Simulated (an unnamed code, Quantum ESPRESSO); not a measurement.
# Thickness dependence of 1T-HfTe2, part 4 of 8

Aim: screening, gap and ionisation potential of 1T-HfTe2 against the number of layers.

Quantum ESPRESSO 7.5; plane-wave DFT, PBEsol, GBRV ultrasoft pseudopotentials; geometry by the unnamed code with PAW datasets.

So far. Step 6 (Electrostatic potential, 1 layer): The slope in the vacuum is 0.100 eV/Å for an applied 0.10 V/Å, as it should be. Step 7 (Band structure, 1 layer: no field): By band count these two levels touch or overlap: there is no gap, and they are no band edges.

### Step 9. Relaxation with the unnamed code, 2 layers

Level of this step: plane-wave DFT, PBE-D3(BJ), unnamed-code PAW (unnamed code).

System of this step: 1T-HfTe2, 2 layers, AA stacking. The cell holds 6 atoms: 4 Te and 2 Hf. Cell: a = 3.970 Å, b = 3.970 Å, c = 27.886 Å, α = 90.0°, β = 90.0°, γ = 120.0°. It derives from HfTe2. Vacuum lies along c.

File input.yaml:

```yaml
crystal:
  lattice:
    - [3.97, 0.0, 0.0]
    - [-1.985, 3.438120853, 0.0]
    - [0.0, 0.0, 27.8862946599]
  atoms:
    - { symbol: Te, position: [0.6666666667, 0.3333333333, 0.3048092299] }
    - { symbol: Hf, position: [0.0, 0.0, 0.3728201897] }
    - { symbol: Te, position: [0.3333333333, 0.6666666667, 0.4408311495] }
    - { symbol: Te, position: [0.6666666667, 0.3333333333, 0.5591688505] }
    - { symbol: Hf, position: [0.0, 0.0, 0.6271798103] }
    - { symbol: Te, position: [0.3333333333, 0.6666666667, 0.6951907701] }
kpoints:
  mp_grid: { grid: [6, 6, 1] }
hamiltonian:
  xc: pbe
  dispersion: d3bj
scf:
  occupations: { method: fermi_dirac, width: 0.05 }
  convergence: { dr2_threshold: 1.0e-08 }
efield:
  axis: 3
  dipole_correction: true
  ramp_position: 0.97
  ramp_width: 0.04
relax:
  f_tol: 0.01
  cell: { fix: [c, alpha, beta] }
output:
  write_potential: true
  write_density: true
  volumetric_format: npy
```

The run is started by

```console
> dft run input.yaml --threads 4 --pin off --max-ram 8192MiB --backend cpu --events-out ev --progress --plain --runs-dir out
```

Numbers of over 12 decimals in the logs are rounded to 6 here.

The program printed:

```text
[...]
Crystal: 6 atoms, lattice volume = 380.630 Å³
Basis set: ecut = 420 eV, 7533 PW (Γ), exchange–correlation on 54×54×384 points (8 copies of the dense FFT grid, shifted against one another)
Bands: 70, of which v1, the nominal top of the filled ones, is band 58 counted from 1 (57 counted from 0)
Symmetry: 6 space group operations
k-points: 7 of 36 (time reversal used)
[...]
SCF iter   1: F=—  HF=-59369.276827 eV  |F-HF|=—  |Δ(HF+E_count)|=         —  Δρ=1.03e-3  dr2=1.25e-2  ethr=1.77e-3  p=-0.000 e·Å  D=-4.13e-6 V/Å  ΔV_dip=0.00 eV  dr2_dipole=1.16e-7  V_vac-E_F(+/−)=4.70/4.70 eV  ⟨swp⟩=7.4  Hψ=1846  notcnv=0  defer=4
[...]
SCF iter   8: F=-59369.276943 eV  HF=-59369.276943 eV  |F-HF|=9.04e-9  |Δ(HF+E_count)|=   6.64e-8  Δρ=8.34e-7  dr2=3.07e-9  ethr=8.62e-12  p=0.000 e·Å  D=7.23e-7 V/Å  ΔV_dip=-0.00 eV  dr2_dipole=7.64e-13  V_vac-E_F(+/−)=4.77/4.77 eV  ⟨swp⟩=8.9  Hψ=2911  notcnv=0
SCF 1 converged in 8 iterations: F = -59369.276943 eV  dr2 = 3.07e-9
[...]
relax step   1: F+E_penalty+E_count = -59369.27694293 eV  Δ(F+E_penalty+E_count) = +0.000e0 eV  max|allowed force component| = 1.100e0 eV/Å  Δτ_max = 0.0000 Å  P = -2.719 GPa  Ω = 380.630 Å³  fix = [c, alpha, beta]  reactions: c -3.782 GPa  (8 SCF iters, accepted)
Crystal: 6 atoms, lattice volume = 371.240 Å³
Basis set: ecut = 420 eV, 7317 PW (Γ), exchange–correlation on 54×54×384 points (8 copies of the dense FFT grid, shifted against one another)
[...]
SCF iter   9: F=-59369.495461 eV  HF=-59369.495461 eV  |F-HF|=1.31e-9  |Δ(HF+E_count)|=   3.68e-8  Δρ=7.36e-7  dr2=2.52e-9  ethr=8.62e-12  p=0.000 e·Å  D=8.45e-8 V/Å  ΔV_dip=-0.00 eV  dr2_dipole=4.95e-14  V_vac-E_F(+/−)=4.75/4.75 eV  ⟨swp⟩=9.3  Hψ=3131  notcnv=0
SCF 2 converged in 9 iterations: F = -59369.495461 eV  dr2 = 2.52e-9
[...]
relax step   2: F+E_penalty+E_count = -59369.49546096 eV  Δ(F+E_penalty+E_count) = -2.185e-1 eV  max|allowed force component| = 7.615e-1 eV/Å  Δτ_max = 0.1947 Å  P = +0.995 GPa  Ω = 371.240 Å³  energy of the carried Pulay correction = +7.887e-4 eV  fix = [c, alpha, beta]  reactions: c +1.553 GPa  (9 SCF iters, accepted)
Crystal: 6 atoms, lattice volume = 368.401 Å³
Basis set: ecut = 420 eV, 7293 PW (Γ), exchange–correlation on 54×54×384 points (8 copies of the dense FFT grid, shifted against one another)
[...]
SCF iter   9: F=-59369.627392 eV  HF=-59369.627392 eV  |F-HF|=1.32e-9  |Δ(HF+E_count)|=   9.13e-8  Δρ=8.12e-7  dr2=7.15e-9  ethr=8.62e-12  p=0.000 e·Å  D=1.43e-6 V/Å  ΔV_dip=-0.00 eV  dr2_dipole=8.00e-16  V_vac-E_F(+/−)=4.78/4.78 eV  ⟨swp⟩=9.0  Hψ=3066  notcnv=0
SCF 3 converged in 9 iterations: F = -59369.627392 eV  dr2 = 7.15e-9
[...]
relax step   3: F+E_penalty+E_count = -59369.62739158 eV  Δ(F+E_penalty+E_count) = -1.319e-1 eV  max|allowed force component| = 6.702e-2 eV/Å  Δτ_max = 0.1916 Å  P = -0.254 GPa  Ω = 368.401 Å³  energy of the carried Pulay correction = +1.031e-3 eV  fix = [c, alpha, beta]  reactions: c -0.445 GPa  (9 SCF iters, accepted)
[...]
relax step   4: F+E_penalty+E_count = -59369.62557185 eV  Δ(F+E_penalty+E_count) = +1.820e-3 eV  max|allowed force component| = 1.690e-1 eV/Å  Δτ_max = 0.1928 Å  P = +0.109 GPa  Ω = 366.787 Å³  energy of the carried Pulay correction = +1.170e-3 eV  fix = [c, alpha, beta]  (10 SCF iters, rejected (line search))
[...]
relax step   5: F+E_penalty+E_count = -59369.63869989 eV  Δ(F+E_penalty+E_count) = -1.131e-2 eV  max|allowed force component| = 2.436e-2 eV/Å  Δτ_max = 0.0820 Å  P = -0.020 GPa  Ω = 367.718 Å³  energy of the carried Pulay correction = +1.090e-3 eV  fix = [c, alpha, beta]  reactions: c -0.055 GPa  (9 SCF iters, accepted)
[...]
relax step   6: F+E_penalty+E_count = -59369.63959300 eV  Δ(F+E_penalty+E_count) = -8.931e-4 eV  max|allowed force component| = 4.800e-3 eV/Å  Δτ_max = 0.0211 Å  P = -0.006 GPa  Ω = 367.531 Å³  energy of the carried Pulay correction = +1.106e-3 eV  fix = [c, alpha, beta]  reactions: c -0.023 GPa  (7 SCF iters, accepted)
[...]
SCF iter   5: F=-59369.638423 eV  HF=-59369.638423 eV  |F-HF|=1.48e-9  |Δ(HF+E_count)|=   4.26e-9  Δρ=3.18e-7  dr2=2.23e-10  ethr=8.62e-12  p=-0.000 e·Å  D=-7.90e-7 V/Å  ΔV_dip=0.00 eV  dr2_dipole=9.34e-13  V_vac-E_F(+/−)=4.79/4.79 eV  ⟨swp⟩=11.1  Hψ=3254  notcnv=0
SCF 7 converged in 5 iterations: F = -59369.638423 eV  dr2 = 2.23e-10
relax step   7: F+E_penalty+E_count = -59369.63842297 eV  Δ(F+E_penalty+E_count) = +1.170e-3 eV  max|allowed force component| = 4.809e-3 eV/Å  Δτ_max = 0.0000 Å  P = -0.005 GPa  Ω = 367.531 Å³  fix = [c, alpha, beta]  reactions: c -0.022 GPa  stress off target by 3.42e-3 GPa on what of the cell is left free  SCF on the basis re-selected at this cell (its energy is not comparable with the rows above)  (5 SCF iters)
basis re-selected at this cell: Δ(F+E_penalty+E_count) = +1.170e-3 eV, ΔP = +0.001 GPa vs the last step (what re-selecting the basis moved, of the pressure what is left beyond the Pulay correction that the steps carried, after the strain that the cell walked since its last selection, with what the two solves' SCF thresholds leave and, on support functions, any second-order correction that the steps lacked; it is no m [...]
WARN: The output density's exchange-correlation potential varies sharply where the density is thin. Do not read a vacuum level from v_tot or v_xc, or from such a field of the output density. On a cell that repeats whose density bears no net charge and no dipole along the vacuum's axis use v_es (v_loc + v_h of the components); under efield.dipole_correction with no amplitude use v_es + v_field, which holds any externa [...]
SCF converged after 5 iterations
Free energy (F): -59369.638423 eV
[...]
Internal energy: -59369.623444 eV  (E = F + TS)
E sigma→0 (E₀):  -59369.630934 eV
Entropy (-TS):   -0.014979 eV (-2.496 meV/atom)
Fermi energy:    3.092116 eV
Dipole field:    D = -0.000002 V/Å  (p = -0.000004 e·Å, saw-weighted, corrected)
Work function:   Φ+ = 4.7913 eV   Φ− = 4.7912 eV
[...]
--- Forces (eV/Å), atoms counted from 1 ---
  atom   1  Te     0.00000000     0.00000000    -0.00046333
  atom   2  Hf     0.00000000    -0.00000000     0.00480913
  atom   3  Te     0.00000000    -0.00000000     0.00275679
  atom   4  Te    -0.00000000     0.00000000    -0.00275671
  atom   5  Hf     0.00000000     0.00000000    -0.00480896
  atom   6  Te     0.00000000    -0.00000000     0.00046312
  max |Σ_I F_I| component: 4.20e-8 eV/Å
--- Stress (GPa, compression-positive) ---
        0.003422      -0.000000       0.000000
        0.000000       0.003422      -0.000000
        0.000000      -0.000000      -0.021706
  P = ⅓ Tr σ = -0.0050 GPa (-0.050 kbar)
--- Band table (eV; the first three rows and the last of 7) ---
  k-point 0: bands = [... 54 lower, 3.5084, 3.5084, 3.6679, 3.6679, 3.9807, 4.1289, 4.1289, 4.1436, ... 8 higher]
  k-point 1: bands = [... 54 lower, 1.7959, 2.5171, 2.6152, 2.7778, 3.7882, 3.9209, 4.7834, 4.9651, ... 8 higher]
  k-point 2: bands = [... 54 lower, 1.2584, 1.9301, 2.1021, 2.3094, 3.1941, 3.3427, 5.3859, 5.4786, ... 8 higher]
  k-point 6: bands = [... 54 lower, 0.7691, 0.7691, 1.0355, 1.0355, 4.7974, 4.8604, 5.0351, 5.0351, ... 8 higher]
--- Relaxed structure (6 steps of the walk, 5 accepted, 1 SCFs on fresh bases) ---
[...]
cell:  # Å, volume = 367.5308 Å³
    - [3.901091, 0.0, 0]
    - [-1.950546, 3.378444, 0]
    - [0, 0, 27.8862946599]
  atoms:
    - { symbol: Te, position: [0.666667, 0.333333, 0.316623] }
    - { symbol: Hf, position: [4.299665111024519e-18, 0, 0.381090] }
    - { symbol: Te, position: [0.333333, 0.666667, 0.445102] }
    - { symbol: Te, position: [0.666667, 0.333333, 0.554898] }
    - { symbol: Hf, position: [-4.2996651358508894e-18, 0, 0.618910] }
    - { symbol: Te, position: [0.333333, 0.666667, 0.683377] }
```

Wall time 27 s (4 threads of AMD EPYC 7R32 (Zen 2), shared host); peak memory 0.98 GiB.

Step by step:

| step | energy less that of the first step (eV) | largest force component (eV/Å) | pressure (GPa) | volume (Å³) |
| --- | --- | --- | --- | --- |
| 1 | 0.0000 | 1.1000 | -2.72 | 380.63 |
| 2 | -0.2185 | 0.7615 | 0.99 | 371.24 |
| 3 | -0.3504 | 0.0670 | -0.25 | 368.40 |
| 4 | -0.3486 | 0.1690 | 0.11 | 366.79 |
| 5 | -0.3618 | 0.0244 | -0.02 | 367.72 |
| 6 | -0.3627 | 0.0048 | -0.01 | 367.53 |
| 7* | -0.3615 | 0.0048 | 0.00 | 367.53 |

Relaxation steps marked * repeat the geometry before them on a plane-wave basis chosen anew for their cell, so energy and pressure can jump there. Relaxation step 4 was tried and not accepted.

| cell as run | before | after | change |
| --- | --- | --- | --- |
| a (Å) | 3.970 | 3.901 | -1.7 % |
| b (Å) | 3.970 | 3.901 | -1.7 % |

The atoms that moved most (Å, along periodic axes as changes of fractional coordinates times the final cell, across vacuum about the mean position):

| atom | dx | dy | dz | length |
| --- | --- | --- | --- | --- |
| Te1 | 0.000 | 0.000 | 0.329 | 0.329 |
| Te6 | 0.000 | 0.000 | -0.329 | 0.329 |
| Hf5 | 0.000 | 0.000 | -0.231 | 0.231 |
| Hf2 | 0.000 | 0.000 | 0.231 | 0.231 |
| Te4 | 0.000 | 0.000 | -0.119 | 0.119 |
| Te3 | 0.000 | 0.000 | 0.119 | 0.119 |

The relaxed structure:

```xyz
6
Lattice="3.9011 0.0000 0.0000 -1.9505 3.3784 0.0000 0.0000 0.0000 27.8863" Properties=species:S:1:pos:R:3
Te    1.9505    1.1261    8.8294
Hf    0.0000    0.0000   10.6272
Te    0.0000    2.2523   12.4122
Te    1.9505    1.1261   15.4740
Hf    0.0000    0.0000   17.2591
Te    0.0000    2.2523   19.0569
```

Read from the output:

```
free energy                     : -59369.6384 eV
energy at zero smearing         : -59369.6309 eV
smearing term TS                : 0.01498 eV
Fermi energy                    : 3.092 eV
work function of the upper face : 4.791 eV
work function of the lower face : 4.791 eV
dipole along the normal         : -3.55e-6 e·Å
```

### Step 10. Ground state, 2 layers: no field

Level of this step: plane-wave DFT, PBEsol, GBRV ultrasoft pseudopotentials (Quantum ESPRESSO 7.5).

File n2.f0.in:

```
&control
  prefix = 'n2.f0'
  outdir = './out'
  pseudo_dir = './pseudo'
  calculation = 'scf'
  tprnfor = .true.
  tefield = .true.
  dipfield = .true.
/
&system
  ibrav = 0
  nat = 6
  ntyp = 2
  ecutwfc = 40
  ecutrho = 200
  occupations = 'smearing'
  smearing = 'fd'
  degauss = 0.004
  edir = 3
  emaxpos = 0.97
  eopreg = 0.04
  eamp = 0.0
  nbnd = 28
/
&electrons
  conv_thr = 1e-09
  mixing_beta = 0.4
  electron_maxstep = 120
  mixing_mode = 'plain'
/
ATOMIC_SPECIES
  Te  127.6000  te_pbesol_v1.uspp.F.UPF
  Hf  178.4900  hf_pbesol_v1.uspp.F.UPF
CELL_PARAMETERS angstrom
  3.90109147526916 0.00000000000000 -0.00000000000000
  -1.95054573763458 3.37844432007000 -0.00000000000000
  -0.00000000000000 -0.00000000000000 27.88629465990000
ATOMIC_POSITIONS crystal
  Te  0.666666666667 0.333333333333 0.316622516079
  Hf  0.000000000000 -0.000000000000 0.381090377181
  Te  0.333333333333 0.666666666667 0.445102144298
  Te  0.666666666667 0.333333333333 0.554897855408
  Hf  -0.000000000000 0.000000000000 0.618909622771
  Te  0.333333333333 0.666666666667 0.683377484262
K_POINTS automatic
  6 6 1 0 0 0
```

The run is started by

```console
> OMP_NUM_THREADS=1 mpirun -n 4 pw.x -nk 2 -in n2.f0.in > n2.f0.out
```

The program printed:

```text
[banner, memory and clock lines left out]
Program PWSCF v.7.5 starts
[...]
number of electrons       =        48.00
     number of Kohn-Sham states=           28
     kinetic-energy cutoff     =      40.0000  Ry
     charge density cutoff     =     200.0000  Ry
[...]
number of k points=    20  Fermi-Dirac smearing, width (Ry)=  0.0040
[...]
Dense  grid:   118533 G-vectors     FFT dimensions: (  36,  36, 240)
[...]
negative rho (up, down):  2.388E-01 0.000E+00
[...]
Starting wfcs are   42 randomized atomic wfcs
[...]
negative rho (up, down):  2.304E-01 0.000E+00
[...]
estimated scf accuracy    <       2.24412187 Ry
[...]
negative rho (up, down):  2.288E-01 0.000E+00
[...]
estimated scf accuracy    <       0.33719872 Ry
[...]
negative rho (up, down):  2.289E-01 0.000E+00
[...]
estimated scf accuracy    <       0.88608818 Ry
[...]
negative rho (up, down):  2.290E-01 0.000E+00
[...]
estimated scf accuracy    <       0.62915660 Ry
[...]
negative rho (up, down):  2.296E-01 0.000E+00
[...]
estimated scf accuracy    <       0.23858408 Ry
[...]
negative rho (up, down):  2.300E-01 0.000E+00
[...]
estimated scf accuracy    <       0.04150232 Ry
[...]
negative rho (up, down):  2.302E-01 0.000E+00
[...]
estimated scf accuracy    <       0.04025581 Ry
[...]
negative rho (up, down):  2.304E-01 0.000E+00
[...]
estimated scf accuracy    <       0.00455132 Ry
[...]
negative rho (up, down):  2.307E-01 0.000E+00
[...]
estimated scf accuracy    <       0.00324519 Ry
[...]
negative rho (up, down):  2.308E-01 0.000E+00
[...]
estimated scf accuracy    <       0.00143591 Ry
[...]
negative rho (up, down):  2.308E-01 0.000E+00
[...]
estimated scf accuracy    <       0.00027088 Ry
[...]
negative rho (up, down):  2.308E-01 0.000E+00
[...]
estimated scf accuracy    <       0.00001921 Ry
[...]
negative rho (up, down):  2.308E-01 0.000E+00
[...]
estimated scf accuracy    <       0.00000106 Ry
[...]
negative rho (up, down):  2.309E-01 0.000E+00
[...]
estimated scf accuracy    <       0.00000019 Ry
[...]
negative rho (up, down):  2.309E-01 0.000E+00
[...]
estimated scf accuracy    <       0.00000032 Ry
[...]
negative rho (up, down):  2.309E-01 0.000E+00
[...]
estimated scf accuracy    <       0.00000003 Ry
[...]
negative rho (up, down):  2.309E-01 0.000E+00
[...]
estimated scf accuracy    <          7.3E-09 Ry
[...]
negative rho (up, down):  2.309E-01 0.000E+00
[...]
Total length         50.5896 bohr
[...]
estimated scf accuracy    <          2.2E-09 Ry
[...]
negative rho (up, down):  2.309E-01 0.000E+00
[...]
Computed dipole along edir(3) :
        Dipole                0.0000 Ry au,          0.0000 Debye
        Dipole field          0.0000 Ry au,
        Potential amp.       -0.0000 Ry
        Total length         50.5896 bohr
[...]
the Fermi energy is     1.3406 ev
!    total energy              =    -423.15856456 Ry
     estimated scf accuracy    <          9.9E-11 Ry
     smearing contrib. (-TS)   =      -0.00130621 Ry
     internal energy E=F+TS    =    -423.15725834 Ry
[...]
one-electron contribution =   -1743.72877884 Ry
     hartree contribution      =     875.44448405 Ry
     xc contribution           =    -207.98733245 Ry
     ewald contribution        =     653.11436889 Ry
     electric field correction =       0.00000000 Ry
     convergence has been achieved in  19 iterations
     negative rho (up, down):  2.309E-01 0.000E+00
[...]
Total force =     0.015598     Total SCF correction =     0.000027
[...]
```

Numbers from this step:

```
free energy                          : -5757.3656 eV
energy at zero smearing              : -5757.3567 eV
Fermi energy                         : 1.341 eV
dipole along the normal              : 0 e·Å
valence top, on the run's zero       : 1.938 eV
conduction bottom, on the run's zero : 1.258 eV
```

By band count these two levels touch or overlap: there is no gap, and they are no band edges.

### Step 11. Potential by pp.x, 2 layers

File n2.f0.pot.in:

```
&inputpp
  prefix = 'n2.f0'
  outdir = './out'
  filplot = 'n2.f0.pot.dat'
  plot_num = 11
/
```

The run is started by

```console
> OMP_NUM_THREADS=1 mpirun -n 4 pp.x -in n2.f0.pot.in > n2.f0.pot.out
```

Read from the output:

```
work function of the upper face                                       : 4.873 eV
slope of the potential above                                          : 7.94e-5 eV/Å
upper vacuum line continued to the top atoms, over the Fermi level    : 4.873 eV
work function of the lower face                                       : 4.873 eV
slope of the potential below                                          : -6.21e-5 eV/Å
lower vacuum line continued to the bottom atoms, over the Fermi level : 4.873 eV
```

### Step 12. Ground state, 2 layers: field 0.1 V/Å

n2.f1.in is the input of step 10 with these lines changed:

```diff
@@ -1,3 +1,3 @@
 &control
-  prefix = 'n2.f0'
+  prefix = 'n2.f1'
   outdir = './out'
@@ -21,3 +21,3 @@
   eopreg = 0.04
-  eamp = 0.0
+  eamp = 0.00194469
   nbnd = 28
@@ -29,2 +29,3 @@
   mixing_mode = 'plain'
+  startingpot = 'file'
 /
```

The run is started by

```console
> cp -r out/n2.f0.save out/n2.f1.save
> OMP_NUM_THREADS=1 mpirun -n 4 pw.x -nk 2 -in n2.f1.in > n2.f1.out
```

The program printed:

```text
[banner, memory and clock lines left out]
Program PWSCF v.7.5 starts
[...]
number of electrons       =        48.00
     number of Kohn-Sham states=           28
     kinetic-energy cutoff     =      40.0000  Ry
     charge density cutoff     =     200.0000  Ry
[...]
number of k points=    20  Fermi-Dirac smearing, width (Ry)=  0.0040
[...]
Dense  grid:   118533 G-vectors     FFT dimensions: (  36,  36, 240)
[...]
The initial density is read from file :
[...]
negative rho (up, down):  2.309E-01 0.000E+00
[...]
Starting wfcs are   42 randomized atomic wfcs
[...]
negative rho (up, down):  2.307E-01 0.000E+00
[...]
estimated scf accuracy    <       0.50759696 Ry
[...]
negative rho (up, down):  2.305E-01 0.000E+00
[...]
estimated scf accuracy    <     452.10336301 Ry
[...]
negative rho (up, down):  2.305E-01 0.000E+00
[...]
estimated scf accuracy    <       0.12064736 Ry
[...]
negative rho (up, down):  2.305E-01 0.000E+00
[...]
estimated scf accuracy    <       0.01937454 Ry
[...]
negative rho (up, down):  2.306E-01 0.000E+00
[...]
estimated scf accuracy    <       0.01790846 Ry
[...]
negative rho (up, down):  2.306E-01 0.000E+00
[...]
estimated scf accuracy    <       0.01546842 Ry
[...]
negative rho (up, down):  2.307E-01 0.000E+00
[...]
estimated scf accuracy    <       0.00876207 Ry
[...]
negative rho (up, down):  2.307E-01 0.000E+00
[...]
estimated scf accuracy    <       0.00553238 Ry
[...]
negative rho (up, down):  2.307E-01 0.000E+00
[...]
estimated scf accuracy    <       0.00438397 Ry
[...]
negative rho (up, down):  2.309E-01 0.000E+00
[...]
estimated scf accuracy    <       0.00269412 Ry
[...]
negative rho (up, down):  2.309E-01 0.000E+00
[...]
estimated scf accuracy    <       0.00004191 Ry
[...]
negative rho (up, down):  2.309E-01 0.000E+00
[...]
estimated scf accuracy    <       0.00007029 Ry
[...]
negative rho (up, down):  2.309E-01 0.000E+00
[...]
estimated scf accuracy    <       0.00001558 Ry
[...]
negative rho (up, down):  2.309E-01 0.000E+00
[...]
estimated scf accuracy    <       0.00001271 Ry
[...]
negative rho (up, down):  2.309E-01 0.000E+00
[...]
estimated scf accuracy    <       0.00000478 Ry
[...]
negative rho (up, down):  2.309E-01 0.000E+00
[...]
estimated scf accuracy    <       0.00000010 Ry
[...]
negative rho (up, down):  2.309E-01 0.000E+00
[...]
estimated scf accuracy    <       0.00000054 Ry
[...]
negative rho (up, down):  2.309E-01 0.000E+00
[...]
estimated scf accuracy    <       0.00000011 Ry
[...]
negative rho (up, down):  2.309E-01 0.000E+00
[...]
estimated scf accuracy    <       0.00000001 Ry
[...]
negative rho (up, down):  2.309E-01 0.000E+00
[...]
estimated scf accuracy    <       0.00000001 Ry
[...]
negative rho (up, down):  2.309E-01 0.000E+00
[...]
estimated scf accuracy    <          7.8E-09 Ry
[...]
negative rho (up, down):  2.309E-01 0.000E+00
[...]
Computed dipole along edir(3) :
        Dipole                0.1747 Ry au,          0.4441 Debye
        Dipole field          0.0009 Ry au,
        E field amplitude [Ha a.u.]:  1.9447E-03
        Potential amp.        0.1072 Ry
        Total length         50.5896 bohr
[...]
the Fermi energy is     1.3553 ev
!    total energy              =    -423.15890432 Ry
     estimated scf accuracy    <          3.5E-10 Ry
     smearing contrib. (-TS)   =      -0.00130575 Ry
     internal energy E=F+TS    =    -423.15759857 Ry
[...]
one-electron contribution =   -1743.72751556 Ry
     hartree contribution      =     875.44337001 Ry
     xc contribution           =    -207.98729702 Ry
     ewald contribution        =     653.11436889 Ry
     electric field correction =      -0.00052489 Ry
     convergence has been achieved in  22 iterations
     negative rho (up, down):  2.309E-01 0.000E+00
[...]
Total force =     0.015607     Total SCF correction =     0.000034
[...]
```

Numbers from this step:

```
free energy                          : -5757.3702 eV
energy at zero smearing              : -5757.3613 eV
Fermi energy                         : 1.355 eV
dipole along the normal              : 0.09246 e·Å
valence top, on the run's zero       : 1.953 eV
conduction bottom, on the run's zero : 1.273 eV
```

By band count these two levels touch or overlap: there is no gap, and they are no band edges.

[end of part 4 of 8]

[Logs are printed without paths, hosts, clocks, repeated set-up lines and the standing remarks that a program may print on its own settings, such as how far it seeks lower states.]

[Hosts, paths, dates, database ids (printed as entryN), source tags and the programs' standing remarks are cut or masked in the printed files.]

[Maps of the electrostatic potential energy from the unnamed code leave out the sawtooth potential of an applied field or a dipole correction, so their vacuum need not be flat; planar profiles and work functions include it.]
